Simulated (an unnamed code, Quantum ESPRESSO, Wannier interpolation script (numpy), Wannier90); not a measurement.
# free-standing triangular V monolayer, spacing 3.216 A: anisotropy of the anomalous Hall effect

The moments of free-standing triangular V monolayer, spacing 3.216 A are set along different axes. Does the Hall vector follow them, and does its size change?

Program: the unnamed code. Level of theory: PBE, plane waves, spinors with spin–orbit coupling; Wannier interpolation. Results are calculated unless marked as measured.

## 1. The starting structure

The cell holds 1 atom: 1 V. Its edges and angles: a = 3.216 Å, b = 3.216 Å, c = 14.000 Å, α = 90.0°, β = 90.0°, γ = 120.0°. model lattice. Vacuum lies along c.

 

## 2. Self-consistent run, the unnamed code

Without spin–orbit coupling the anomalous Hall conductivity of a collinear magnet vanishes, so the run uses two-component states. It also sets the energy scale for the windows of the Wannier step. With the coupling on, the direction of the moments lowers the symmetry and decides which components may be finite. A path through the zone is solved too, as a test for the model.

Starting order: parallel moments, majority spin along (0.00, 0.00, 1.00).

Contents of input.yaml:

```yaml
crystal:
  lattice:
    - [3.216, 0.0, 0.0]
    - [-1.608, 2.785138, 0.0]
    - [0.0, 0.0, 14.0]
  atoms:
    - { symbol: V, position: [0.0, 0.0, 0.5], spin: 1.5, spin_axis: [0.0, 0.0, 1.0] }
kpoints:
  mp_grid: { grid: [8, 8, 1] }
  band_path:
    path:
      - [0.0, 0.0, 0.0]
      - [0.4999999797, 2.71e-08, 0.0]
      - [0.3333333198, 0.3333333739, 0.0]
      - [0.0, 0.0, 0.0]
    npoints: 15
scf:
  occupations: { method: fermi_dirac, width: 0.05 }
  n_extra_bands: 15
  max_iter: 120
hamiltonian:
  xc: pbe
  pseudopotentials: { kind: nc_fr }
magnetization:
  noncollinear: true
  spin_orbit: true
basis:
  ecutwfc: 910.0
output:
  write_bands: true
  eigenvalues: true
checkpoint:
  write: ck
```

Started as:

```console
> dft run input.yaml --threads 2 --pin off --max-ram 6144MiB --backend cpu --events-out ev --progress --plain --runs-dir out
```

Numbers of over 12 decimals in the logs are rounded to 6 here.

The program printed:

```text
Warning: basis.ecutwfc = 910 eV is below the records' recommended 1142.878222 eV, and the density's cutoff is lower with it unless basis.ecutrho_ratio is high enough to keep the records' density cutoff: compare with a run at a higher cutoff
scf.n_extra_bands = 15 over 13 filled bands (N_el = 13.0): the run solves 28 bands
Engine: dft, aarch64-unknown-linux-gnu
Pseudopotentials: kind: nc_fr
[...]
k-point 0: bands = [... 9 lower, -4.3635, -2.6612, -2.2965, -2.2457, -1.3789, -1.3407, -1.3125, -0.1338, ... 11 higher]
  k-point 1: bands = [... 9 lower, -4.0194, -2.5732, -2.3993, -2.1077, -1.9613, -1.3625, -0.5338, -0.1312, ... 11 higher]
  k-point 2: bands = [... 9 lower, -3.0568, -2.6258, -2.3995, -2.3306, -1.6882, -1.4463, -0.1976, -0.0578, ... 11 higher]
  k-point 9: bands = [... 9 lower, -2.4889, -2.4714, -2.0558, -1.9632, -0.7328, -0.2946, 0.0124, 0.5390, ... 11 higher]
[key lines of the parts left out:]
SCF converged after 13 iterations
Magnetization: |M| = 3.8522 μB,  M = (+0.0000, -0.0000, +3.8522) μB
Free energy (F): -2005.274941 eV
Fermi energy:    -1.720517 eV
```

The job ended after 36 s (2 threads of Arm Neoverse V2, shared host; peak memory 0.82 GiB; 71 s of CPU time).

Read from the output:

- Fermi energy: -1.721 eV
- magnetization: 3.852 μB

The run ends ferromagnetic, in the typed pattern.

The cutoff lies under the one recommended for these potentials, to save time; total energies need not be converged at it.

## 3. The Wannier set

The dense sums are done on a tight-binding model made from this coarse mesh. The frozen window covers the Fermi energy, where the model has to be best; the outer window reaches high to give the trial orbitals states to project on.

Trial orbitals: V 4s, V 4p and V 3d (18 spinor functions). The windows are counted from the Fermi energy of the run before: outer to 38.0 eV above it, frozen to 3.0 eV.

input.yaml, the sections that differ from step 2:

```yaml
kpoints:
  mp_grid: { grid: [8, 8, 1] }
checkpoint:
  read: ck
  post_process_only: true
output:
  wannier:
    kmesh: [5, 5, 1]
    projections:
      - { species: V, l: s, shell: 4 }
      - { species: V, l: p, shell: 4 }
      - { species: V, l: d, shell: 3 }
    seedname: w
    disentanglement: { window: [-6.08, 36.28], frozen_window: [-6.08, 1.28] }
# crystal, scf, hamiltonian, magnetization, basis: as in step 2
```

The program printed:

```text
[...]
V: the file doesn't list 4p, so it is added from the neutral free atom
[...]
Crystal: 1 atoms, lattice volume = 125.398 Å³
Basis set: ecut = 910 eV, 7743 PW (Γ)
Bands: 28, of which v1, the nominal top of the filled ones, is band 13 counted from 1 (12 counted from 0)
Symmetry: 12 space group operations + 12 with time reversal
[...]
k-points: 10 of 64 (time reversal used)
[...]
--- Band table (eV; the first three rows and the last of 10) ---
  k-point 0: bands = [... 9 lower, -4.3635, -2.6612, -2.2965, -2.2457, -1.3789, -1.3407, -1.3125, -0.1338, ... 11 higher]
  k-point 1: bands = [... 9 lower, -4.0194, -2.5732, -2.3993, -2.1077, -1.9613, -1.3625, -0.5338, -0.1312, ... 11 higher]
  k-point 2: bands = [... 9 lower, -3.0568, -2.6258, -2.3995, -2.3306, -1.6882, -1.4463, -0.1976, -0.0578, ... 11 higher]
  k-point 9: bands = [... 9 lower, -2.4889, -2.4714, -2.0558, -1.9632, -0.7328, -0.2946, 0.0124, 0.5390, ... 11 higher]
[key lines of the parts left out:]
Magnetization: |M| = 3.8522 μB,  M = (-0.0000, -0.0000, +3.8522) μB
Free energy (F): -2005.274941 eV
Fermi energy:    -1.720517 eV
```

Wall time 3.9 min (2 threads); peak memory 2.2 GiB; 7.7 min of CPU time.

The run wrote the overlaps, projections and energies for the next step.

## 4. Sums over the zone

The Berry curvature peaks sharply where spin–orbit coupling splits states near the Fermi energy, so the sum is repeated on finer meshes, and a temperature smooths the occupation step.

A script picks the subspace from the projections, lowers the spread by a short descent, and takes spin and orbital operators from the orthonormalised projections. Pairs of states closer than 0.02 eV are damped in the spin and orbital sums (the key broadening serves the optics alone). Meshes are rounded to multiples of the Wannier mesh, and the results are averaged over the point group, which imposes its zeros and equalities. The tops of the windows are set anew from the energies on the Wannier mesh. The key l_leaves_out drops the listed p shells from the orbital operator. The cell holds 14.0 Å along the normal, vacuum included. Logs give S/cm of that cell; tables and results give the sheet's conductance, and components with a current or field along the normal have no meaning. The axis is that of the majority spin, which the programs print as a positive magnetization.

Contents of berry.in:

```
seed = w
model = projections
fermi_energy = -1.72052
temperature = 300
threads = 2
electrons = 5
moments = 0.000 -0.000 2.701
meshes = 60 60 1  125 125 1  190 190 1
reduce_mesh = true
outer_window = -6.08 36.23
frozen_window = -6.08 1.28
subspace_iterations = 15
spread_steps = 150
start = atomic
l_leaves_out = 2  # p shells of the metals
broadening = 0.1
plane = -0.5 -0.5 -0.0  1 0 0  0 1 0
plane_points = 61
node_window = 0.2
node_mesh = 14
tight_binding_limit = true
bands_file = bands.tsv
path = 0 0 0  0.49999998 2.71e-08 0  0.33333332 0.33333337 0  0 0 0
check_window = 1.5
```

Started as:

```console
> python berry.py berry.in
```

The program printed:

```text
Wannier interpolation of Berry-phase quantities

 bands 156, functions 18, k-points 25 (5 5 1), neighbours 8
 states in the outer window: 133 to 147; frozen: 10 to 12
 subspace: Omega_I = 16.5776 A^2 after 15 iterations; least singular value of the projections 1.48e-01; spread descent 150 steps; share on the trial orbitals 0.9560
 total spread 21.8660 A^2
   n      centre (A)                     spread (A^2)
   1   -0.0078    0.0085    6.0639     1.7144
   2   -0.0159    0.0480    7.9794     1.5638
   3   -0.0014    0.0085    7.9399     1.7167
   4    0.0048   -0.0439    5.9549     1.5723
   5   -0.6734    0.0484    7.0010     1.2373
   6    0.6724    0.0329    7.1542     1.1833
[...]
sums are averaged over 24 operations of the point group (12 with time reversal)
 Fermi level of the model for 5 electrons at 300 K: -1.6716 eV (+49 meV from the typed one)

 bands on the path within 1.5 eV of the Fermi level: miss against the run's own, r.m.s. 40.3 meV, largest 276 meV (607 levels)
 model ready after 5 s

 anomalous Hall conductivity at the Fermi level (S/cm)
   mesh            T = 0: yz          zx          xy    |  T: yz          zx          xy       seconds   points summed
   60   60    1          0.0         0.0       -53.3  |         0.0         0.0       -35.7       0.9      3600
  125  125    1          0.0         0.0       -99.0  |         0.0         0.0       -49.1       0.4      1625
  190  190    1          0.0         0.0       -49.7  |         0.0         0.0       -46.0       0.9      3500
 mesh 60 60 1: spin Hall z:xy x:yz y:zx      -6.9      -0.4      -2.2; orbital     755.1    -135.4      70.0; Nernst   0.000   0.000   0.130
 mesh 125 125 1: spin Hall z:xy x:yz y:zx      -9.5      -0.4      -3.2; orbital     755.8    -135.7      69.9; Nernst   0.000   0.000   0.094
 mesh 190 190 1: spin Hall z:xy x:yz y:zx      -9.2      -0.4      -3.2; orbital     755.8    -135.6      69.9; Nernst   0.000   0.000   0.067
 without the off-diagonal position elements, mesh 125 125 1, at T:         0.0         0.0       -49.9
 largest part removed by the averaging on the shifted mesh 60 60 1 (noise of model and mesh): ahc 0, shc 5, ohc 12

 at the Fermi level, T = 300 K: states below 5.000, density of states 2.495 /eV a cell
 anomalous Nernst conductivity yz zx xy (A/(m K)):     0.000     0.000     0.067
 plasma energies xx yy zz (eV):    2.774    2.774    0.000
 spin moment of the model (muB):    0.000    0.000    3.884
 orbital moment about the atoms (muB):   0.0000   0.0000  -0.0491
 spin Hall conductivity ((hbar/e) S/cm); rows current, columns field
   x         0.0        0.0        0.0
             0.0        0.0       -0.4
             0.0        3.2        0.0
   y         0.0        0.0        0.4
             0.0        0.0        0.0
            -3.2        0.0        0.0
   z         0.0       -9.2        0.0
             9.2        0.0        0.0
             0.0        0.0        0.0
 orbital (atom-centred) Hall conductivity ((hbar/e) S/cm); rows current, columns field
   x         0.0        0.0        0.0
             0.0        0.0     -135.6
             0.0      -69.9        0.0
   y         0.0        0.0      135.6
             0.0        0.0        0.0
            69.9        0.0        0.0
   z         0.0      755.8        0.0
          -755.8        0.0        0.0
             0.0        0.0        0.0
[...]
curvature map on 61 x 61 points: largest |Omega| x y z (A^2)        0.0        0.1      153.6

 touching points of neighbouring bands within 0.2 eV: 11 found (0 s; the search isn't exhaustive)
    k (fractional)              lower band  E-EF (eV)  Chern number
   0.0555   0.2560   0.0000        6       0.187 line or unresolved
  -0.4254  -0.0028   0.0000        4       0.094 line or unresolved
  -0.4306   0.4235   0.0000        4       0.093 line or unresolved
   0.4333  -0.4223   0.0000        4       0.095 line or unresolved
  -0.0026  -0.4252   0.0000        4       0.091 line or unresolved
   0.0460   0.2651   0.0000        6       0.192 line or unresolved
   0.0825   0.2275   0.0000        6       0.174 line or unresolved
  -0.3125   0.2694   0.0000        6       0.191 line or unresolved
  -0.1059   0.3085   0.0000        6       0.162 line or unresolved
   0.0387  -0.4675   0.0000        5       0.184 line or unresolved
  -0.4488   0.0257   0.0000        5       0.144 line or unresolved

 done after 8 s
```

Run time: 8.6 s. Hardware: 2 threads; peak memory 0.4 GiB; 11 s of CPU time.

Counting electrons on the dense mesh moves the Fermi energy by +49 meV from the typed one; the mesh and smearing of the self-consistent run and the miss of the model all enter. All sums of the script use the moved value.

The model follows the run's bands within 1.5 eV of the Fermi energy to 40 meV r.m.s. and 276 meV at worst, inside the 50 and 400 meV that were set as limits.

On the meshes from coarse to fine the Hall conductance at 300 K reads -0.129, -0.178 and -0.166 e²/h. The last step changes it by about 7 %.

On the meshes from coarse to fine the spin Hall component z:xy at 300 K reads -0.025, -0.034 and -0.033 (hbar/e) e²/h. The value is small, and the last step changes it by about 0.001.

T = 300 K, mesh [190, 190, 1]. The anomalous Hall conductivity, xy by shift of the Fermi energy, zero at the neutral filling:

shift of the Fermi energy (eV), anomalous Hall conductivity, xy (e²/h) and a bar from the least value:
```
    -1.50       0.12 ##########
    -1.40       0.32 ##############
    -1.35       0.70 #####################
    -1.25       1.24 ##############################
    -1.20       0.45 ################
    -1.10      -0.47 
    -1.00      -0.03 ########
    -0.95       0.06 #########
    -0.85       0.27 #############
    -0.75       0.28 #############
    -0.70       0.47 #################
    -0.60       1.15 #############################
    -0.55       0.76 ######################
    -0.45       0.14 ###########
    -0.35      -0.20 #####
    -0.30      -0.22 ####
    -0.20       0.01 #########
    -0.10      -0.03 ########
    -0.05      -0.11 ######
     0.00      -0.17 #####
     0.05      -0.16 ######
     0.10      -0.13 ######
     0.20      -0.09 #######
     0.30      -0.19 #####
     0.35      -0.43 #
     0.45      -0.23 ####
     0.55      -0.09 #######
     0.60      -0.03 ########
     0.70      -0.04 ########
     0.75      -0.04 #######
     0.85      -0.05 #######
     0.95      -0.07 #######
     1.00      -0.10 ######
     1.10      -0.33 ##
     1.20      -0.04 ########
     1.25      -0.04 ########
     1.35      -0.22 ####
     1.40      -0.31 ###
     1.50      -0.25 ####
```

T = 300 K, mesh [190, 190, 1]. The spin Hall conductivity, z:xy by shift of the Fermi energy, zero at the neutral filling:

| shift of the Fermi energy (eV) | spin Hall conductivity, z:xy ((hbar/e) e²/h) |
| --- | --- |
| -1.50 | -0.06 |
| -1.40 | -0.151 |
| -1.35 | -0.309 |
| -1.25 | -0.508 |
| -1.20 | -0.186 |
| -1.10 | 0.216 |
| -1.00 | 0.015 |
| -0.95 | -0.023 |
| -0.85 | -0.117 |
| -0.75 | -0.128 |
| -0.70 | -0.22 |
| -0.60 | -0.534 |
| -0.55 | -0.361 |
| -0.45 | -0.082 |
| -0.35 | -0.001 |
| -0.30 | 0.003 |
| -0.20 | -0.013 |
| -0.10 | -0.014 |
| -0.05 | -0.03 |
| 0.00 | -0.033 |
| 0.05 | -0.018 |
| 0.10 | 0.001 |
| 0.20 | 0.035 |
| 0.30 | 0.084 |
| 0.35 | 0.183 |
| 0.45 | 0.101 |
| 0.55 | 0.035 |
| 0.60 | 0.008 |
| 0.70 | 0.006 |
| 0.75 | 0.009 |
| 0.85 | 0.003 |
| 0.95 | -0.009 |
| 1.00 | -0.025 |
| 1.10 | -0.093 |
| 1.20 | 0.011 |
| 1.25 | 0.023 |
| 1.35 | 0.066 |
| 1.40 | 0.052 |
| 1.50 | 0.034 |

## 5. SCF on spinors, the unnamed code

The moments are set along another axis, and the chain is run anew.

Starting order: parallel moments, majority spin along (1.00, 0.00, 0.00).

input.yaml, the sections that differ from step 3:

```yaml
crystal:
  lattice:
    - [3.216, 0.0, 0.0]
    - [-1.608, 2.785138, 0.0]
    - [0.0, 0.0, 14.0]
  atoms:
    - { symbol: V, position: [0.0, 0.0, 0.5], spin: 1.5, spin_axis: [1.0, 0.0, 0.0] }
kpoints:
  mp_grid: { grid: [8, 8, 1] }
  band_path:
    path:
      - [0.0, 0.0, 0.0]
      - [0.4999999797, 2.71e-08, 0.0]
      - [0.3333333198, 0.3333333739, 0.0]
      - [0.0, 0.0, 0.0]
    npoints: 15
output:
  write_bands: true
  eigenvalues: true
checkpoint:
  write: ck
# scf, hamiltonian, magnetization, basis: as in step 3
```

Started as:

```console
> dft run input.yaml --threads 2 --pin off --max-ram 6144MiB --backend cpu --events-out ev --progress --plain --runs-dir out
```

The program printed:

```text
[...]
Crystal: 1 atoms, lattice volume = 125.398 Å³
Basis set: ecut = 910 eV, 7743 PW (Γ)
Bands: 28, of which v1, the nominal top of the filled ones, is band 13 counted from 1 (12 counted from 0)
Symmetry: 4 space group operations + 4 with time reversal
[...]
k-points: 21 of 64
Projection manifold: j_resolved (fully-relativistic pseudo-atomic orbitals)
[...]
k-point 0: bands = [... 9 lower, -4.3631, -2.6613, -2.2710, -2.2709, -1.3789, -1.3265, -1.3263, -0.1339, ... 11 higher]
  k-point 1: bands = [... 9 lower, -4.0190, -2.5734, -2.3971, -2.1099, -1.9606, -1.3624, -0.5338, -0.1313, ... 11 higher]
  k-point 2: bands = [... 9 lower, -3.0564, -2.6250, -2.4045, -2.3252, -1.6895, -1.4458, -0.1979, -0.0560, ... 11 higher]
  k-point 20: bands = [... 9 lower, -2.9437, -2.5415, -2.0247, -1.8705, -1.0572, -0.5276, -0.1309, -0.1106, ... 11 higher]
[key lines of the parts left out:]
SCF converged after 13 iterations
Magnetization: |M| = 3.8525 μB,  M = (+3.8525, +0.0000, -0.0000) μB
Free energy (F): -2005.274940 eV
Fermi energy:    -1.720386 eV
```

The job ended after 51 s (2 threads; peak memory 0.9 GiB).

Numbers from this step:

```
Fermi energy  : -1.720 eV
magnetization : 3.852 μB
```

The run ends ferromagnetic, in the typed pattern.

(Continued in part 2 of 2.)

[Logs and program files are shortened in this print: banners, set-up blocks, solver, clock and traceback lines can be left out without a mark of their own.]

[Logs are printed without paths, hosts, clocks, repeated set-up lines and the standing remarks that a program may print on its own settings, such as how far it seeks lower states.]

[Hosts, paths, dates, database ids (printed as entryN), source tags and the programs' standing remarks are cut or masked in the printed files.]

[Where a cell is said to come from a database of computed structures, the database is the Materials Project.]

[Lattice constants of own cells that a recipe calls measured were typed without a cited source.]

[This study's Quantum ESPRESSO runs used version 7.5.]
